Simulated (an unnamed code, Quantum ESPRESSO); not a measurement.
# SrNb (Pm-3m): from the cell to the phonon bands

How does SrNb (Pm-3m) vibrate, and is this structure a minimum?

Program: Quantum ESPRESSO 7.5. Level of theory: DFT PBE, scalar-relativistic, plane waves, SPMS norm-conserving pseudopotentials. Results are calculated unless marked as measured.

The structure was built from a prototype and need not be the compound's stable phase.

## (1) Set-up

It takes space group Pm-3m (No. 221, cubic). The conventional cell has a = 4.108 Å, b = 4.108 Å, c = 4.108 Å, α = 90.00°, β = 90.00°, γ = 90.00°. Nearest to Nb lie 8 Sr at 3.56 Å. Nearest to Sr lie 8 Nb at 3.56 Å. Farther neighbours are not listed.

## (2) A first look

A cheap run with smearing and empty bands tells whether the crystal has a gap, which decides between fixed occupations and smearing later on.

probe.in reads:

```
&CONTROL
  calculation = 'scf'
  prefix      = 'x'
  outdir      = './tmp'
  pseudo_dir  = './pseudo'
  tprnfor     = .true.
  tstress     = .true.
  verbosity   = 'high'
/
&SYSTEM
  ibrav       = 0
  nat         = 2
  ntyp        = 2
  ecutwfc     = 60.0
  occupations = 'smearing'
  smearing    = 'gaussian'
  degauss     = 0.01
/
&ELECTRONS
  conv_thr         = 1.0d-07
  mixing_beta      = 0.7
  electron_maxstep = 100
/
ATOMIC_SPECIES
 Nb     92.9064  Nb.upf
 Sr     87.6200  Sr.upf
CELL_PARAMETERS angstrom
     4.108489250    0.000000000    0.000000000
     0.000000000    4.108489250    0.000000000
     0.000000000    0.000000000    4.108489250
ATOMIC_POSITIONS crystal
 Nb     0.000000000   0.000000000   0.000000000
 Sr     0.500000000   0.500000000   0.500000000
K_POINTS automatic
 4 4 4 0 0 0
```

Launch:

```sh
OMP_NUM_THREADS=1 mpirun -n 4 pw.x -nk 4 -in probe.in > probe.out
```

Log:

```text
[banners, grids, parts of the stress and lines that vanish by symmetry left out]
Program PWSCF v.7.5
     Message from routine setup:
     using ibrav=0 with symmetry is DISCOURAGED, use correct ibrav instead
[...]
kinetic-energy cutoff     =      60.0000  Ry
     charge density cutoff     =     240.0000  Ry
     scf convergence threshold =      1.0E-07
[...]
Exchange-correlation= PBE
                           (   1   4   3   4   0   0   0)
[...]
48 Sym. Ops., with inversion, found
[...]
(     0          1          0      )
                  (     0          0          1      )
[...]
(  0.0000000  1.0000000  0.0000000 )
                  (  0.0000000  0.0000000  1.0000000 )
[...]
(     0         -1          0      )
                  (     0          0          1      )
[...]
(  0.0000000 -1.0000000  0.0000000 )
[...]
(     0          0          1      )
                  (     1          0          0      )
[...]
( -1.0000000  0.0000000  0.0000000 )
                  (  0.0000000  1.0000000  0.0000000 )
[...]
number of k points=    10  Gaussian smearing, width (Ry)=  0.0100
[...]
End of self-consistent calculation
[...]
the Fermi energy is     8.0700 ev
!    total energy              =    -194.35649379 Ry
[...]
convergence has been achieved in   7 iterations
[...]
atom    1 type  1   force =     0.00000000    0.00000000    0.00000000
     atom    2 type  2   force =     0.00000000    0.00000000    0.00000000
[...]
Total force =     0.000000     Total SCF correction =     0.000000
[...]
total   stress  (Ry/bohr**3)                   (kbar)     P=      -57.61
[...]
XML data file, charge density, pseudopotentials, collected wavefunctions

   JOB DONE.
```

It took 2.5 s on 4 MPI ranks of Arm Neoverse V2, shared host; 9.6 s of CPU time.

Read from the output:

```yaml
volume_per_atom: 34.67 Å³
pressure: -5.761 GPa
gap_on_the_k_mesh: 0 eV
```

No gap opens on this mesh, so smearing is kept; the start stands at -5.8 GPa.

## (3) Relaxing the cell and atoms

Frequencies change by per cents with a per cent of volume, so the structure is first brought to rest at this level of theory.

relax.in reads:

```
&CONTROL
  calculation   = 'vc-relax'
  prefix        = 'x'
  outdir        = './tmp'
  pseudo_dir    = './pseudo'
  tprnfor       = .true.
  tstress       = .true.
  forc_conv_thr = 2.0d-05
  etot_conv_thr = 1.0d-07
  nstep         = 40
/
&SYSTEM
  ibrav       = 0
  nat         = 2
  ntyp        = 2
  ecutwfc     = 60.0
  occupations = 'smearing'
  smearing    = 'mp'
  degauss     = 0.02
/
&ELECTRONS
  conv_thr         = 1.0d-11
  mixing_beta      = 0.7
  electron_maxstep = 100
/
&IONS
/
&CELL
  press_conv_thr = 0.2
/
ATOMIC_SPECIES
 Nb     92.9064  Nb.upf
 Sr     87.6200  Sr.upf
CELL_PARAMETERS angstrom
     4.108489250    0.000000000    0.000000000
     0.000000000    4.108489250    0.000000000
     0.000000000    0.000000000    4.108489250
ATOMIC_POSITIONS crystal
 Nb     0.000000000   0.000000000   0.000000000
 Sr     0.500000000   0.500000000   0.500000000
K_POINTS automatic
 8 8 8 0 0 0
```

Launch:

```sh
OMP_NUM_THREADS=1 mpirun -n 4 pw.x -nk 4 -in relax.in > relax.out
```

Log:

```text
[banners, grids, parts of the stress and lines that vanish by symmetry left out]
[banner, memory and clock lines left out]
Program PWSCF v.7.5

[...]
kinetic-energy cutoff     =      60.0000  Ry
     charge density cutoff     =     240.0000  Ry
     scf convergence threshold =      1.0E-11
[...]
energy convergence thresh.=      1.0E-07
     force convergence thresh. =      2.0E-05
     press convergence thresh. =      2.0E-01
     Exchange-correlation= PBE
                           (   1   4   3   4   0   0   0)
[...]
48 Sym. Ops., with inversion, found
[...]
number of k points=    35  Methfessel-Paxton smearing, width (Ry)=  0.0200
[...]
End of self-consistent calculation
[...]
the Fermi energy is     8.1762 ev
!    total energy              =    -194.35052828 Ry
[...]
convergence has been achieved in  15 iterations
[...]
atom    1 type  1   force =     0.00000000    0.00000000    0.00000000
     atom    2 type  2   force =     0.00000000    0.00000000    0.00000000
     Total force =     0.000000     Total SCF correction =     0.000000
[...]
total   stress  (Ry/bohr**3)                   (kbar)     P=      -57.78
[...]
number of bfgs steps    =   0
[...]
CELL_PARAMETERS (angstrom)
[...]
ATOMIC_POSITIONS (crystal)
Nb               0.0000000000        0.0000000000        0.0000000000
Sr               0.5000000000        0.5000000000        0.5000000000
[...]
New effective cutoffs (rho, wfc):  244.48   61.18
[...]
End of self-consistent calculation
[...]
the Fermi energy is     8.4939 ev
!    total energy              =    -194.35564275 Ry
[...]
convergence has been achieved in   9 iterations
[...]
atom    1 type  1   force =     0.00000000    0.00000000    0.00000000
     atom    2 type  2   force =     0.00000000    0.00000000    0.00000000
     Total force =     0.000000     Total SCF correction =     0.000000
[...]
total   stress  (Ry/bohr**3)                   (kbar)     P=      -52.31
[...]
number of bfgs steps    =   1
[...]
WARNING: bfgs curvature condition failed, Theta= 0.901
[...]
CELL_PARAMETERS (angstrom)
[...]
ATOMIC_POSITIONS (crystal)
Nb               0.0000000000        0.0000000000        0.0000000000
Sr               0.5000000000        0.5000000000        0.5000000000
[...]
New effective cutoffs (rho, wfc):  251.92   63.05
[...]
End of self-consistent calculation
[...]
the Fermi energy is     8.9928 ev
!    total energy              =    -194.36210685 Ry
[...]
convergence has been achieved in  10 iterations
[...]
atom    1 type  1   force =     0.00000000    0.00000000    0.00000000
     atom    2 type  2   force =     0.00000000    0.00000000    0.00000000
     Total force =     0.000000     Total SCF correction =     0.000000
[...]
total   stress  (Ry/bohr**3)                   (kbar)     P=      -42.52
[...]
number of bfgs steps    =   2
[...]
CELL_PARAMETERS (angstrom)
[...]
ATOMIC_POSITIONS (crystal)
[...]
New effective cutoffs (rho, wfc):  263.73   66.00
[...]
End of self-consistent calculation
[...]
the Fermi energy is     9.7957 ev
!    total energy              =    -194.36870289 Ry
[...]
convergence has been achieved in  10 iterations
[...]
atom    1 type  1   force =     0.00000000    0.00000000    0.00000000
     atom    2 type  2   force =     0.00000000    0.00000000    0.00000000
     Total force =     0.000000     Total SCF correction =     0.000000
[...]
total   stress  (Ry/bohr**3)                   (kbar)     P=        4.94
[...]
number of bfgs steps    =   4
[...]
CELL_PARAMETERS (angstrom)
[...]
ATOMIC_POSITIONS (crystal)
[...]
New effective cutoffs (rho, wfc):  275.76   69.01
[...]
the Fermi energy is    10.6276 ev
!    total energy              =    -194.37095277 Ry
[...]
convergence has been achieved in  10 iterations
[...]
atom    1 type  1   force =     0.00000000    0.00000000    0.00000000
     atom    2 type  2   force =     0.00000000    0.00000000    0.00000000
     Total force =     0.000000     Total SCF correction =     0.000000
[...]
total   stress  (Ry/bohr**3)                   (kbar)     P=       -0.38
[...]
number of bfgs steps    =   5
[...]
CELL_PARAMETERS (angstrom)
[...]
ATOMIC_POSITIONS (crystal)
[...]
New effective cutoffs (rho, wfc):  275.94   69.06
[...]
the Fermi energy is    10.6399 ev
!    total energy              =    -194.37095324 Ry
[...]
convergence has been achieved in   7 iterations
[...]
atom    1 type  1   force =     0.00000000    0.00000000    0.00000000
     atom    2 type  2   force =     0.00000000    0.00000000    0.00000000
     Total force =     0.000000     Total SCF correction =     0.000000
[...]
total   stress  (Ry/bohr**3)                   (kbar)     P=       -0.01
[...]
number of bfgs steps    =   6
[...]
small trust_radius: resetting bfgs history
[...]
CELL_PARAMETERS (angstrom)
[...]
ATOMIC_POSITIONS (crystal)
[...]
New effective cutoffs (rho, wfc):  275.94   69.06
[...]
End of self-consistent calculation
[...]
the Fermi energy is    10.6399 ev
!    total energy              =    -194.37095324 Ry
[...]
convergence has been achieved in   3 iterations
[...]
atom    1 type  1   force =     0.00000000    0.00000000    0.00000000
     atom    2 type  2   force =     0.00000000    0.00000000    0.00000000
     Total force =     0.000000     Total SCF correction =     0.000000
[...]
total   stress  (Ry/bohr**3)                   (kbar)     P=       -0.00
[...]
bfgs converged in   8 scf cycles and   7 bfgs steps
[...]
End of BFGS Geometry Optimization
     Final enthalpy           =    -194.3709532394 Ry
     File ./tmp/x.bfgs deleted, as requested
[...]
CELL_PARAMETERS (angstrom)
[...]
ATOMIC_POSITIONS (crystal)
Nb               0.0000000000        0.0000000000        0.0000000000
Sr               0.5000000000        0.5000000000        0.5000000000
[...]
Final scf calculation at the relaxed structure.
[...]
kinetic-energy cutoff     =      60.0000  Ry
     charge density cutoff     =     240.0000  Ry
     scf convergence threshold =      1.0E-13
[...]
press convergence thresh. =      2.0E-01
     Exchange-correlation= PBE
                           (   1   4   3   4   0   0   0)
[...]
48 Sym. Ops., with inversion, found
[...]
number of k points=    35  Methfessel-Paxton smearing, width (Ry)=  0.0200
[...]
End of self-consistent calculation
[...]
the Fermi energy is    10.6399 ev
!    total energy              =    -194.37093604 Ry
[...]
convergence has been achieved in  16 iterations
[...]
atom    1 type  1   force =     0.00000000    0.00000000    0.00000000
     atom    2 type  2   force =     0.00000000    0.00000000    0.00000000
     Total force =     0.000000     Total SCF correction =     0.000000
[...]
total   stress  (Ry/bohr**3)                   (kbar)     P=       -0.13
[...]
XML data file, charge density, pseudopotentials, collected wavefunctions
```

Elapsed: 52 s, on 4 MPI ranks; 3.5 min of CPU time.

Step by step:

```tsv
step	energy less that of the first step (eV)	largest force (eV/Å)	pressure (GPa)	volume (Å³)
1	0.0000	0.0000	-5.78	69.35
2	-0.0696	0.0000	-5.23	67.33
3	-0.1575	0.0000	-4.25	64.37
4	-0.2473	0.0000	-2.37	60.09
5	-0.2768	0.0000	0.49	55.46
6	-0.2779	0.0000	-0.04	56.20
7	-0.2779	0.0000	0.00	56.15
8	-0.2779	0.0000	0.00	56.15
9	-0.2777	0.0000	-0.01	56.15
```

```tsv
conventional cell, symmetrised	before	after	change
a (Å)	4.108	3.829	-6.8 %
b (Å)	4.108	3.829	-6.8 %
c (Å)	4.108	3.829	-6.8 %
volume (Å³/atom)	34.67	28.07	-19.0 %
```

Final coordinates:

```cif
data_structure
_symmetry_space_group_name_H-M 'P 1'
_symmetry_Int_Tables_number 1
_cell_length_a 3.8293
_cell_length_b 3.8293
_cell_length_c 3.8293
_cell_angle_alpha 90.000
_cell_angle_beta 90.000
_cell_angle_gamma 90.000
_cell_volume 56.15
loop_
_atom_site_label
_atom_site_type_symbol
_atom_site_fract_x
_atom_site_fract_y
_atom_site_fract_z
_atom_site_occupancy
Nb1 Nb 0.00000 0.00000 0.00000 1
Sr2 Sr 0.50000 0.50000 0.50000 1
```

The last row of the table of steps is pw.x's closing run on a basis chosen anew for the final cell, so its energy can jump.

Read from the output:

```
volume per atom : 28.07 Å³
pressure        : -0.01300 GPa
```

The volume changes by -19.0 % from the cell with which this run began.

## (4) Self-consistent run for the response

Perturbation theory inherits every error of the wavefunctions, so the threshold is set near the limit of the arithmetic. Smearing stays on, as the first look found no gap above 0.3 eV.

scf.in reads:

```
&CONTROL
  calculation = 'scf'
  prefix      = 'x'
  outdir      = './tmp'
  pseudo_dir  = './pseudo'
  tprnfor     = .true.
  tstress     = .true.
/
&SYSTEM
  ibrav       = 0
  nat         = 2
  ntyp        = 2
  ecutwfc     = 60.0
  occupations = 'smearing'
  smearing    = 'mp'
  degauss     = 0.02
/
&ELECTRONS
  conv_thr         = 1.0d-12
  mixing_beta      = 0.7
  electron_maxstep = 100
/
ATOMIC_SPECIES
 Nb     92.9064  Nb.upf
 Sr     87.6200  Sr.upf
CELL_PARAMETERS angstrom
     3.829259062    0.000000000    0.000000000
     0.000000000    3.829259062    0.000000000
     0.000000000    0.000000000    3.829259062
ATOMIC_POSITIONS crystal
 Nb     0.000000000   0.000000000   0.000000000
 Sr     0.500000000   0.500000000   0.500000000
K_POINTS automatic
 8 8 8 0 0 0
```

Launch:

```sh
OMP_NUM_THREADS=1 mpirun -n 4 pw.x -nk 4 -in scf.in > scf.out
```

Log:

```text
[banners, grids, parts of the stress and lines that vanish by symmetry left out]
[banner, memory and clock lines left out]
Program PWSCF v.7.5

[...]
kinetic-energy cutoff     =      60.0000  Ry
     charge density cutoff     =     240.0000  Ry
     scf convergence threshold =      1.0E-12
[...]
Exchange-correlation= PBE
                           (   1   4   3   4   0   0   0)
[...]
48 Sym. Ops., with inversion, found
[...]
number of k points=    35  Methfessel-Paxton smearing, width (Ry)=  0.0200
[...]
End of self-consistent calculation
[...]
the Fermi energy is    10.6399 ev
!    total energy              =    -194.37093605 Ry
[...]
convergence has been achieved in  12 iterations
[...]
atom    1 type  1   force =     0.00000000    0.00000000    0.00000000
     atom    2 type  2   force =     0.00000000    0.00000000    0.00000000
     Total force =     0.000000     Total SCF correction =     0.000000
[...]
total   stress  (Ry/bohr**3)                   (kbar)     P=       -0.13
[...]
XML data file, charge density, pseudopotentials, collected wavefunctions
```

Elapsed: 6.3 s, on 4 MPI ranks.

The cell stands at -0.013 GPa, close enough for phonons.

(Continued in part 2 of 3.)

[Host names and launcher messages were left out of these logs when they were recorded.]

[Logs are printed without paths, hosts, clocks, repeated set-up lines and the standing remarks that a program may print on its own settings, such as how far it seeks lower states.]

[Hosts, paths, dates, database ids (printed as entryN), source tags and the programs' standing remarks are cut or masked in the printed files.]
